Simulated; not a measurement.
# InTe (GaSe-type monolayer): band edges against the vacuum level, part 2 of 2

How far do hybrids and GW move each band edge of InTe (GaSe-type monolayer) on an absolute scale?

Density functionals and G0W0, plane waves, PAW, Coulomb interaction cut off across the vacuum. Known limits of the many-body steps: not at the basis limit; coarse mesh for a sheet; no spin-orbit coupling.

So far. Step 4 (PBE0, 6×6×1 mesh): The gap stands +1.29 eV against PBE. Step 5 (G0W0@PBE, 275 bands, 6×6×1 mesh): The gap on the mesh goes from 1.36 eV to 2.39 eV, a correction of +1.03 eV. Between the two edge states, bare exchange in place of the xc potential would open the gap by 4.81 eV, and correlation takes back 3.78 eV. The start differs from the 1.33 eV found before because this mesh misses an edge.

## (6) G0W0@PBE, 727 bands, 6×6×1 mesh

Level of this step: G0W0 on PBE, plane waves, PAW; PAW set soft_1.

Bands and screening cutoff are moved together, since each hides the error of the other.

input.yaml

```yaml
crystal:
  lattice:
    - [4.387624837, 0.0, 0.0]
    - [-2.1938124185, 3.7997945711, 0.0]
    - [0.0, 0.0, 34.4]
  atoms:
    - { symbol: In, position: [0.3333333333, 0.6666666667, 0.541019175] }
    - { symbol: In, position: [0.3333333333, 0.6666666667, 0.458980825] }
    - { symbol: Te, position: [0.6666666667, 0.3333333333, 0.5811509053] }
    - { symbol: Te, position: [0.6666666667, 0.3333333333, 0.4188490947] }
  periodic: [true, true, false]
kpoints:
  mp_grid: { grid: [6, 6, 1] }
hamiltonian:
  xc: pbe
  pseudopotentials: { kind: paw, paw: { folder: soft_1 } }
scf:
  occupations: { method: fixed }
gw:
  n_empty_bands: 698
  ecut_chi: 66.0
  qp_bands: [v2, c2]
  qp_kpoints: band_edges
  screening: { model: contour_deformation }
```

On the command line:

```
$ dft run input.yaml --threads 3 --pin off --max-ram 92160MiB --backend cuda --events-out ev --progress --plain --runs-dir out --devices 1 --max-vram 13GiB
```

Numbers of over 12 decimals in the logs are rounded to 6 here.

What it wrote:

```text
GPUs: using 1 of 1 available (devices: 1).
[...]
GPU FFT provider: cuFFT
GPU libraries: cuBLAS 13.8.2, cuFFT 12.4.0, cuSOLVER 12.3.4
Crystal: 4 atoms, lattice volume = 573.519 Å³
Basis set: ecut = 420 eV, 11293 PW (Γ)
Bands: 35, of which v1, the nominal top of the filled ones, is band 29 counted from 1 (28 counted from 0)
Symmetry: 12 space group operations
[...]
k-points: 7 of 36 (time reversal used)
[...]
1    31     -2.7545    -7.1725    -3.3779   -10.9306  0.7558    -2.3693    -2.3744  root
[...]
6    28     -6.7006   -13.9420     1.2727   -12.0312  0.7265    -7.3550    -7.3386  root
     6    29     -6.5220   -15.1518     1.7628   -12.7840  0.7014    -7.1453    -7.1269  root
     6    30     -3.1261    -9.7590    -3.2447   -13.5295  0.7454    -2.5916    -2.6004  root
     6    31     -3.0667    -6.1339    -3.0746    -9.4207  0.7586    -2.8533    -2.8546  root
[key lines of the parts left out:]
SCF converged after 9 iterations
Free energy (F): -25157.290211 eV
Fermi energy:    -5.433473 eV
```

The job ended after 50 s (1 × NVIDIA H100 80GB HBM3 (shared by 6 runs) with 3 threads of AMD EPYC 7R13 (Zen 3), shared host; peak memory 2.8 GiB).

This step gave:

```yaml
bands_summed: 727
plane_waves_in_the_screening_matrix: 651
g0w0_gap_on_the_mesh: 2.381 eV
k_of_the_valence_top: 0, 0.1667, 0
k_of_the_conduction_bottom: 0, 0, 0
starting_gap_on_the_mesh: 1.356 eV
least_direct_g0w0_gap_on_the_computed_points: 2.403 eV
```

Against the run with 6×6×1 mesh, 246 empty bands, screening to 33 eV, PAW set soft_1 files, the gap moves by −0.006 eV.

## (7) G0W0@PBE, 1531 bands, 6×6×1 mesh

input.yaml: that of step 6 with these lines changed.

```diff
@@ -18,5 +18,6 @@
   occupations: { method: fixed }
+  convergence: { dr2_threshold: 1.0e-10 }
 gw:
-  n_empty_bands: 698
-  ecut_chi: 66.0
+  n_empty_bands: 1502
+  ecut_chi: 110.0
   qp_bands: [v2, c2]
```

What it wrote:

```text
GPUs: using 1 of 1 available (devices: 1).
[...]
GPU FFT provider: cuFFT
GPU libraries: cuBLAS 13.8.2, cuFFT 12.4.0, cuSOLVER 12.3.4
Crystal: 4 atoms, lattice volume = 573.519 Å³
Basis set: ecut = 420 eV, 11293 PW (Γ)
Bands: 35, of which v1, the nominal top of the filled ones, is band 29 counted from 1 (28 counted from 0)
Symmetry: 12 space group operations
[...]
k-points: 7 of 36 (time reversal used)
[...]
1    31     -2.7545    -7.1726    -3.5063   -10.9307  0.7550    -2.5007    -2.5028  root
[...]
6    28     -6.7006   -13.9420     1.1295   -12.0313  0.7255    -7.5076    -7.4818  root
     6    29     -6.5221   -15.1518     1.6048   -12.7840  0.7003    -7.3176    -7.2850  root
     6    30     -3.1262    -9.7591    -3.4315   -13.5296  0.7439    -2.7839    -2.7873  root
     6    31     -3.0667    -6.1339    -3.1695    -9.4206  0.7579    -2.9491    -2.9495  root
[key lines of the parts left out:]
SCF converged after 12 iterations
Free energy (F): -25157.290211 eV
Fermi energy:    -5.433540 eV
```

Run time: 91 s. Hardware: 1 × NVIDIA H100 80GB HBM3 (shared by 6 runs) with 3 threads; peak memory 6.1 GiB; 2.1 min of CPU time.

This step gave:

- bands summed: 1531
- plane waves in the screening matrix: 1523
- G0W0 gap on the mesh: 2.360 eV
- k of the valence top: 0, 0.1667, 0
- k of the conduction bottom: 0, 0, 0
- starting gap on the mesh: 1.356 eV
- least direct G0W0 gap on the computed points: 2.377 eV

Against the run with 6×6×1 mesh, 698 empty bands, screening to 66 eV, PAW set soft_1 files, the gap moves by −0.02 eV.

## (8) G0W0@PBE, 2789 bands, 6×6×1 mesh

input.yaml: that of step 7 with these lines changed.

```diff
@@ -18,6 +18,5 @@
   occupations: { method: fixed }
-  convergence: { dr2_threshold: 1.0e-10 }
 gw:
-  n_empty_bands: 1502
-  ecut_chi: 110.0
+  n_empty_bands: 2760
+  ecut_chi: 165.0
   qp_bands: [v2, c2]
```

What it wrote:

```text
GPUs: using 1 of 1 available (devices: 1).
[...]
GPU FFT provider: cuFFT
GPU libraries: cuBLAS 13.8.2, cuFFT 12.4.0, cuSOLVER 12.3.4
Crystal: 4 atoms, lattice volume = 573.519 Å³
Basis set: ecut = 420 eV, 11293 PW (Γ)
Bands: 35, of which v1, the nominal top of the filled ones, is band 29 counted from 1 (28 counted from 0)
Symmetry: 12 space group operations
[...]
k-points: 7 of 36 (time reversal used)
[...]
2    31     -3.2812    -6.7907    -3.2880   -10.1819  0.7598    -3.1778    -3.1780  root
[...]
6    28     -6.7006   -13.9420     1.0551   -12.0312  0.7253    -7.5886    -7.5562  root
     6    29     -6.5220   -15.1518     1.5224   -12.7840  0.7000    -7.4078    -7.3674  root
     6    30     -3.1261    -9.7590    -3.5615   -13.5295  0.7434    -2.9159    -2.9172  root
     6    31     -3.0667    -6.1339    -3.2190    -9.4207  0.7578    -2.9989    -2.9990  root
[key lines of the parts left out:]
SCF converged after 9 iterations
Free energy (F): -25157.290211 eV
Fermi energy:    -5.433473 eV
```

Wall time 6.3 min (1 × NVIDIA H100 80GB HBM3 (shared by 6 runs) with 3 threads); peak memory 14 GiB; 6.7 min of CPU time.

This step gave:

```yaml
bands_summed: 2789
plane_waves_in_the_screening_matrix: 2755
g0w0_gap_on_the_mesh: 2.319 eV
k_of_the_valence_top: 0, 0.1667, 0
k_of_the_conduction_bottom: 0, 0, 0
starting_gap_on_the_mesh: 1.356 eV
least_direct_g0w0_gap_on_the_computed_points: 2.335 eV
```

Against the run with 6×6×1 mesh, 1502 empty bands, screening to 110 eV, PAW set soft_1 files, the gap moves by −0.04 eV.

## (9) Edges on one scale

Energies in eV below the vacuum level of the top face. Times are wall times on 1 × NVIDIA H100 80GB HBM3 (shared by 6 runs) with 3 threads of AMD EPYC 7R13 (Zen 3), shared host, good to a factor of about two.

| level | mesh | ionisation potential | electron affinity | difference | time |
| --- | --- | --- | --- | --- | --- |
| PBE | 6×6×1 | 5.40 | 4.08 | 1.33 | 13 s |
| HSE06 | 6×6×1 | 5.87 | 3.87 | 1.99 | 39 s |
| PBE0 | 6×6×1 | 6.20 | 3.58 | 2.62 | 35 s |
| G0W0@PBE, 275 bands | 6×6×1 | 5.70 | 3.31 | 2.39 | 23 s |
| G0W0@PBE, 727 bands | 6×6×1 | 6.01 | 3.63 | 2.38 | 50 s |
| G0W0@PBE, 1531 bands | 6×6×1 | 6.18 | 3.82 | 2.36 | 91 s |
| G0W0@PBE, 2789 bands | 6×6×1 | 6.27 | 3.95 | 2.32 | 6.3 min |

## (10) Outcome

```yaml
pbe: IP 5.40 eV, EA 4.08 eV
hse06: IP 5.87 eV, EA 3.87 eV
pbe0: IP 6.20 eV, EA 3.58 eV
g0w0_pbe_2789_bands_short_of_the_band_limit: IP 6.27 eV, EA 3.95 eV
estimated_g0w0_limit: IP 6.38 eV, EA 4.11 eV
known_limits: not at the basis limit; coarse mesh for a sheet; no spin-orbit coupling
```

**Reading.** From 275 to 2789 bands the ionisation potential grows by +0.57 eV while the gap changes by −0.07 eV. A line in one over the bands estimates limits of 6.38 eV and 4.11 eV; the pair below gives 6.34 eV for the first. The 6×6×1 mesh misses a band edge: over a band path and the mesh of a run apart the PBE gap is 1.33 eV, so the G0W0 gap over the zone may lie about 0.03 eV below its value on the mesh. Absolute G0W0 levels, the valence edge above all, usually converge more slowly with bands than the gap, and all values hold for this one mesh. The mesh in the plane is coarse for a sheet; gap and any exciton binding can still move on denser ones. The many-body steps are scalar-relativistic: spin-orbit coupling is not in them.

[Paths, hosts, dates, memory and timing lines, banners, echoed tables and standing remarks are left out of the program output.]

[Logs are printed without paths, hosts, clocks, repeated set-up lines and the standing remarks that a program may print on its own settings, such as how far it seeks lower states.]

[Runs of the session that timed out or met a known fault of the program may be left out.]

[Cells called generated may have been cut or substituted from an entry of the Crystallography Open Database or the Materials Project.]

[Hosts, paths, dates, database ids (printed as entryN), source tags and the programs' standing remarks are cut or masked in the printed files.]
